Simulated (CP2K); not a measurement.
# NEXAFS of acetic anhydride from linear-response TDDFT

Wanted: line positions and strengths at the O K edge of acetic anhydride.

Calculated with CP2K 2026.2; linear-response TDDFT with core-valence separation, all-electron GAPW.

Most raw output is cut from this account.

## 1. The structure

Bond lengths: C1–C2 1.502 Å, C2–O3 1.221 Å, C2–O4 1.358 Å, O4–C5 1.358 Å, C5–C6 1.502 Å, C5–O7 1.221 Å, C1–H8 1.093 Å, C1–H9 1.094 Å, C1–H10 1.093 Å, C6–H11 1.094 Å, C6–H12 1.093 Å, C6–H13 1.093 Å. Angles: C1–C2–O3 122.7°, C1–C2–O4 108.6°, O3–C2–O4 128.7°, C2–C1–H8 109.8°, C2–C1–H9 109.4°, C2–C1–H10 109.8°, H8–C1–H9 108.5°, H8–C1–H10 110.7°, H9–C1–H10 108.5°, C2–O4–C5 117.6°, O4–C5–C6 108.6°, O4–C5–O7 128.7°, C6–C5–O7 122.7°, C5–C6–H11 109.4°.

## 2. Geometry

The start structure is a rough guess, built from the bonding pattern.

The input, run.inp:

```
&GLOBAL
  PROJECT mol
  RUN_TYPE GEO_OPT
  PRINT_LEVEL LOW
  PREFERRED_DIAG_LIBRARY SCALAPACK
&END GLOBAL
&MOTION
  &GEO_OPT
    OPTIMIZER BFGS
    MAX_ITER 60
    MAX_FORCE 6.0E-4
    MAX_DR 6.0E-3
    RMS_DR 3.0E-3
  &END GEO_OPT
&END MOTION
&FORCE_EVAL
  &DFT
    BASIS_SET_FILE_NAME BASIS_MOLOPT_UZH
    POTENTIAL_FILE_NAME POTENTIAL_UZH
    CHARGE 0
    &MGRID
      CUTOFF 320
      REL_CUTOFF 40
    &END MGRID
    &SCF
      EPS_SCF 1.0E-6
      MAX_SCF 60
    &END SCF
    &XC
      &XC_FUNCTIONAL PBE
      &END XC_FUNCTIONAL
    &END XC
  &END DFT
  &SUBSYS
    &CELL
      ABC 14 14 14
      PERIODIC XYZ
    &END CELL
    &TOPOLOGY
      &CENTER_COORDINATES
      &END CENTER_COORDINATES
    &END TOPOLOGY
    &COORD
      C    -2.292000    0.354200    0.331100
      C    -1.136800    0.134400   -0.603400
      O    -1.268200    0.088400   -1.816300
      O    -0.002800    0.007600    0.133100
      C     1.161000   -0.199200   -0.535600
      C     2.275000   -0.308800    0.465900
      O     1.343700   -0.290800   -1.739200
      H    -2.136600    1.272100    0.903800
      H    -3.213800    0.458300   -0.248600
      H    -2.397300   -0.504300    0.999400
      H     3.220300   -0.475800   -0.058700
      H     2.093400   -1.156200    1.131900
      H     2.354100    0.620200    1.036400
    &END COORD
    &KIND C
      BASIS_SET TZV2P-MOLOPT-PBE-GTH-q4
      POTENTIAL GTH-PBE-q4
    &END KIND
    &KIND O
      BASIS_SET TZV2P-MOLOPT-PBE-GTH-q6
      POTENTIAL GTH-PBE-q6
    &END KIND
    &KIND H
      BASIS_SET TZV2P-MOLOPT-PBE-GTH-q1
      POTENTIAL GTH-PBE-q1
    &END KIND
  &END SUBSYS
&END FORCE_EVAL
```

Command:

```sh
$ OMP_NUM_THREADS=2 cp2k.psmp -i run.inp -o run.out
```

Elapsed: 6.3 min, on 2 threads of Arm Neoverse V2, shared host; peak memory 1.6 GiB.

The optimisation converged. Bond lengths (Å): C1–C2 1.506, C2–O3 1.205, C2–O4 1.419, O4–C5 1.418, C5–C6 1.508, C5–O7 1.205, C–H 1.093 to 1.098.

## 3. O K edge, PBEh(45%), aug-cc-pVDZ

One atom of each bonding pattern is excited: O3 (bonded to C), counted 2 times and O4 (bonded to 2 C).

The input, run.inp:

```
&GLOBAL
  PROJECT mol
  RUN_TYPE ENERGY
  PRINT_LEVEL LOW
  PREFERRED_DIAG_LIBRARY SCALAPACK
&END GLOBAL
&FORCE_EVAL
  &DFT
    BASIS_SET_FILE_NAME EMSL_BASIS_SETS
    POTENTIAL_FILE_NAME POTENTIAL
    AUTO_BASIS RI_XAS MEDIUM
    CHARGE 0
    &MGRID
      CUTOFF 300
      REL_CUTOFF 50
      NGRIDS 5
    &END MGRID
    &QS
      METHOD GAPW
    &END QS
    &POISSON
      PERIODIC NONE
      PSOLVER WAVELET
    &END POISSON
    &SCF
      SCF_GUESS ATOMIC
      EPS_SCF 1.0E-07
      MAX_SCF 60
    &END SCF
    &XC
      &XC_FUNCTIONAL
        &HYB_GGA_XC_PBEH
          _BETA 0.45
        &END HYB_GGA_XC_PBEH
      &END XC_FUNCTIONAL
      &HF
        FRACTION 0.45
        &MEMORY
          MAX_MEMORY 6000
        &END MEMORY
      &END HF
    &END XC
    &XAS_TDP
      &DONOR_STATES
        DEFINE_EXCITED BY_INDEX
        ATOM_LIST 3 4
        STATE_TYPES 1s 1s
        N_SEARCH 7
        LOCALIZE
      &END DONOR_STATES
      TAMM_DANCOFF T
      N_EXCITED 30
      GRID O 150 200
      &KERNEL
        RI_REGION 3
        &XC_FUNCTIONAL
          &HYB_GGA_XC_PBEH
            _BETA 0.45
          &END HYB_GGA_XC_PBEH
        &END XC_FUNCTIONAL
        &EXACT_EXCHANGE
          FRACTION 0.45
        &END EXACT_EXCHANGE
      &END KERNEL
    &END XAS_TDP
    &LOCALIZE
    &END LOCALIZE
  &END DFT
  &SUBSYS
    &CELL
      ABC 15 15 15
      PERIODIC NONE
    &END CELL
    &TOPOLOGY
      &CENTER_COORDINATES
      &END CENTER_COORDINATES
    &END TOPOLOGY
    &COORD
      C    -2.333237    0.359606    0.328234
      C    -1.217759    0.124461   -0.655513
      O    -1.318488    0.067523   -1.854979
      O    -0.006084   -0.020484    0.068115
      C     1.242625   -0.213090   -0.574714
      C     2.315900   -0.306919    0.480400
      O     1.397879   -0.282840   -1.767566
      H    -2.128955    1.261907    0.919832
      H    -3.272811    0.473572   -0.219142
      H    -2.404266   -0.480834    1.031282
      H     3.282703   -0.471246   -0.003538
      H     2.097395   -1.129119    1.174781
      H     2.345098    0.617462    1.072807
    &END COORD
    &KIND C
      BASIS_SET aug-cc-pVDZ
      POTENTIAL ALL
    &END KIND
    &KIND O
      BASIS_SET aug-cc-pVDZ
      POTENTIAL ALL
    &END KIND
    &KIND H
      BASIS_SET aug-cc-pVDZ
      POTENTIAL ALL
    &END KIND
  &END SUBSYS
&END FORCE_EVAL
```

The job ended after 1.7 min (2 threads; peak memory 2.8 GiB; 2.9 min of CPU time).

215 basis functions. The leading line of an atom is its first one with 35 % of the strongest within 2.5 eV of its lowest line over the strength cut. The first lines with a strength over 0.0015, states within 0.01 eV together:

| atom | energy (eV) | states | strength, one atom |
| --- | --- | --- | --- |
| O3 (bonded to C), 2 alike | 527.09 | 1 | 0.0431 |
|  | 533.84 | 1 | 0.0034 |
|  | 534.14 | 1 | 0.0031 |
|  | 534.55 | 1 | 0.0015 |
|  | 534.89 | 1 | 0.0046 |
|  | 535.35 | 1 | 0.0053 |
|  | 536.05 | 1 | 0.0016 |
| O4 (bonded to 2 C) | 531.46 | 1 | 0.0250 |
|  | 533.73 | 1 | 0.0179 |
|  | 533.76 | 1 | 0.0126 |
|  | 534.62 | 1 | 0.0330 |
|  | 534.89 | 1 | 0.0018 |
|  | 535.10 | 1 | 0.0077 |
|  | 535.35 | 1 | 0.0026 |

On this uncorrected scale the thresholds (GW2X ionisation energy less its shift, from the run below) lie at O3 533.3 and O4 534.9 eV; lines above them are discretised continuum.

Broadened with Gaussians of full width 0.5 eV, alike atoms added (oscillator strength per eV; rows of zeros left out):

| E (eV) | sum | O3 | O4 |
| --- | --- | --- | --- |
| 526.50 | 0.003 | 0.003 | 0.000 |
| 526.75 | 0.044 | 0.044 | 0.000 |
| 527.00 | 0.147 | 0.147 | 0.000 |
| 527.25 | 0.123 | 0.123 | 0.000 |
| 527.50 | 0.026 | 0.026 | 0.000 |
| 527.75 | 0.001 | 0.001 | 0.000 |
| 531.00 | 0.004 | 0.000 | 0.004 |
| 531.25 | 0.029 | 0.000 | 0.028 |
| 531.50 | 0.047 | 0.001 | 0.046 |
| 531.75 | 0.022 | 0.003 | 0.019 |
| 532.00 | 0.005 | 0.003 | 0.002 |
| 532.25 | 0.004 | 0.004 | 0.000 |
| 532.50 | 0.008 | 0.007 | 0.001 |
| 532.75 | 0.010 | 0.007 | 0.002 |
| 533.00 | 0.007 | 0.005 | 0.002 |
| 533.25 | 0.009 | 0.005 | 0.004 |
| 533.50 | 0.039 | 0.009 | 0.031 |
| 533.75 | 0.079 | 0.020 | 0.059 |
| 534.00 | 0.057 | 0.026 | 0.031 |
| 534.25 | 0.035 | 0.017 | 0.018 |
| 534.50 | 0.066 | 0.012 | 0.054 |
| 534.75 | 0.077 | 0.019 | 0.058 |
| 535.00 | 0.053 | 0.023 | 0.030 |
| 535.25 | 0.043 | 0.025 | 0.018 |
| 535.50 | 0.027 | 0.018 | 0.009 |
| 535.75 | 0.011 | 0.007 | 0.004 |
| 536.00 | 0.011 | 0.008 | 0.003 |
| 536.25 | 0.012 | 0.006 | 0.006 |
| 536.50 | 0.015 | 0.009 | 0.006 |
| 536.75 | 0.021 | 0.018 | 0.003 |
| 537.00 | 0.032 | 0.027 | 0.005 |

## 4. GW2X correction, O K edge

Changed: GW2X switched on. The orbitals of the earlier run with this functional and basis are copied in, so most of the SCF is skipped.

run.inp, as its differences from that of step 3:

```diff
@@ -25,3 +25,3 @@
     &SCF
-      SCF_GUESS ATOMIC
+      SCF_GUESS RESTART
       EPS_SCF 1.0E-07
@@ -64,2 +64,4 @@
       &END KERNEL
+      &GW2X
+      &END GW2X
     &END XAS_TDP
```

Wall time 33 s (2 threads); peak memory 2.9 GiB; 57 s of CPU time.

The closing ENERGY line (-379.605 Ha) differs from the SCF total energy (-381.369 Ha); it is printed after the GW2X step and isn't used here.

Against PBEh(45%) in aug-cc-pVDZ, the leading lines move by +5.05 eV (O3, to 532.14) and +4.31 eV (O4, to 535.77).

| atom | GW2X shift (eV) | core ionisation energy (eV) | leading line (eV) | term value (eV) |
| --- | --- | --- | --- | --- |
| O3 | 5.04 | 538.30 | 532.14 | 6.16 |
| O4 | 4.31 | 539.21 | 535.77 | 3.44 |

## 5. Another functional, O K edge

Changed: functional from PBEh(45%) to PBE.

run.inp, as its differences from that of step 3:

```diff
@@ -31,12 +31,5 @@
       &XC_FUNCTIONAL
-        &HYB_GGA_XC_PBEH
-          _BETA 0.45
-        &END HYB_GGA_XC_PBEH
+        &PBE
+        &END PBE
       &END XC_FUNCTIONAL
-      &HF
-        FRACTION 0.45
-        &MEMORY
-          MAX_MEMORY 6000
-        &END MEMORY
-      &END HF
     &END XC
@@ -56,9 +49,5 @@
         &XC_FUNCTIONAL
-          &HYB_GGA_XC_PBEH
-            _BETA 0.45
-          &END HYB_GGA_XC_PBEH
+          &PBE
+          &END PBE
         &END XC_FUNCTIONAL
-        &EXACT_EXCHANGE
-          FRACTION 0.45
-        &END EXACT_EXCHANGE
       &END KERNEL
```

It took 70 s on 2 threads; peak memory 1.8 GiB.

Against PBEh(45%) in aug-cc-pVDZ, the leading lines move by -18.01 eV (O3, to 509.08) and -19.66 eV (O4, to 511.80); the strength of O3's goes from 0.0431 to 0.0127, so the two may not be the same state. The next line of O3 over the strength cut lies 1.17 eV higher, against 6.75.

## 6. Another basis, O K edge

Changed: basis from aug-cc-pVDZ to pc-1.

run.inp, as its differences from that of step 3:

```diff
@@ -93,3 +93,3 @@
     &KIND C
-      BASIS_SET aug-cc-pVDZ
+      BASIS_SET pc-1
       POTENTIAL ALL
@@ -97,3 +97,3 @@
     &KIND O
-      BASIS_SET aug-cc-pVDZ
+      BASIS_SET pc-1
       POTENTIAL ALL
@@ -101,3 +101,3 @@
     &KIND H
-      BASIS_SET aug-cc-pVDZ
+      BASIS_SET pc-1
       POTENTIAL ALL
```

Elapsed: 54 s, on 2 threads; peak memory 1.8 GiB.

Against PBEh(45%) in aug-cc-pVDZ, the leading lines move by -0.72 eV (O3, to 526.37) and -0.61 eV (O4, to 530.85); the strength of O3's goes from 0.0431 to 0.0452. The next line of O3 over the strength cut lies 6.15 eV higher, against 6.75.

| atom | energy (eV) | states | strength, one atom |
| --- | --- | --- | --- |
| O3 (bonded to C), 2 alike | 526.37 | 1 | 0.0452 |
|  | 532.52 | 1 | 0.0030 |
|  | 533.55 | 1 | 0.0044 |
|  | 534.13 | 1 | 0.0134 |
| O4 (bonded to 2 C) | 530.85 | 1 | 0.0255 |
|  | 532.92 | 1 | 0.0154 |
|  | 533.83 | 1 | 0.0558 |
|  | 534.19 | 1 | 0.0062 |

## 7. Full TDDFT, O K edge

Changed: the Tamm–Dancoff approximation dropped. The orbitals of the earlier run with this functional and basis are copied in, so most of the SCF is skipped.

run.inp, as its differences from that of step 3:

```diff
@@ -25,3 +25,3 @@
     &SCF
-      SCF_GUESS ATOMIC
+      SCF_GUESS RESTART
       EPS_SCF 1.0E-07
@@ -50,3 +50,3 @@
       &END DONOR_STATES
-      TAMM_DANCOFF T
+      TAMM_DANCOFF F
       N_EXCITED 30
```

Wall time 29 s (2 threads); peak memory 2.8 GiB; 51 s of CPU time.

Against PBEh(45%) in aug-cc-pVDZ, the leading lines stay where they were.

## 8. Scalar relativity, O K edge

Changed: relativity from none to ZORA.

run.inp, as its differences from that of step 3:

```diff
@@ -29,2 +29,7 @@
     &END SCF
+    &RELATIVISTIC
+      METHOD ZORA
+      ZORA_TYPE MP
+      TRANSFORMATION ATOM
+    &END RELATIVISTIC
     &XC
```

Wall time 98 s (2 threads); peak memory 2.8 GiB.

Against PBEh(45%) in aug-cc-pVDZ, the leading lines move by +0.95 eV (O3, to 528.04) and +0.95 eV (O4, to 532.41).

## 9. The O K edge level by level

| level | exact exchange (%) | O3 (eV) | O4 (eV) |
| --- | --- | --- | --- |
| PBE | 0 | 509.08 | 511.80 |
| PBEh(45%) | 45 | 527.09 | 531.46 |
| PBEh(45%) + GW2X | 45 | 532.14 | 535.77 |

Leading lines.

## 10. Outcome

```yaml
o_1s_ionisation_energy_pbeh_45_gw2x: O3 538.30 and O4 539.21 eV
o_k_edge_leading_lines_pbeh_45_gw2x: O3 532.14 eV and O4 535.77 eV
```

**Reading.** ZORA raises the O K line by 0.95 eV in this basis. At the O K edge the leading line of O3 moves from 509.1 eV (PBE) to 527.1 eV (PBEh(45%)); with GW2X it lies at 532.1 eV (PBEh(45%)). At PBEh(45%) + GW2X the leading lines run from O3 (bonded to C) to O4 (bonded to 2 C) over 3.63 eV. Lines are vertical, at one geometry, with no vibrational structure. GW2X ionisation energies and lines can be off by 1 to 2 eV either way, and a good line position may hide errors that cancel. These values hold no scalar relativity, about 0.4 eV for O 1s. Rydberg lines, and the discretised continuum above threshold, depend on the basis and the box.

[Logs are printed without paths, hosts, clocks, repeated set-up lines and the standing remarks that a program may print on its own settings, such as how far it seeks lower states.]

[Hosts, paths, dates, database ids (printed as entryN), source tags and the programs' standing remarks are cut or masked in the printed files.]
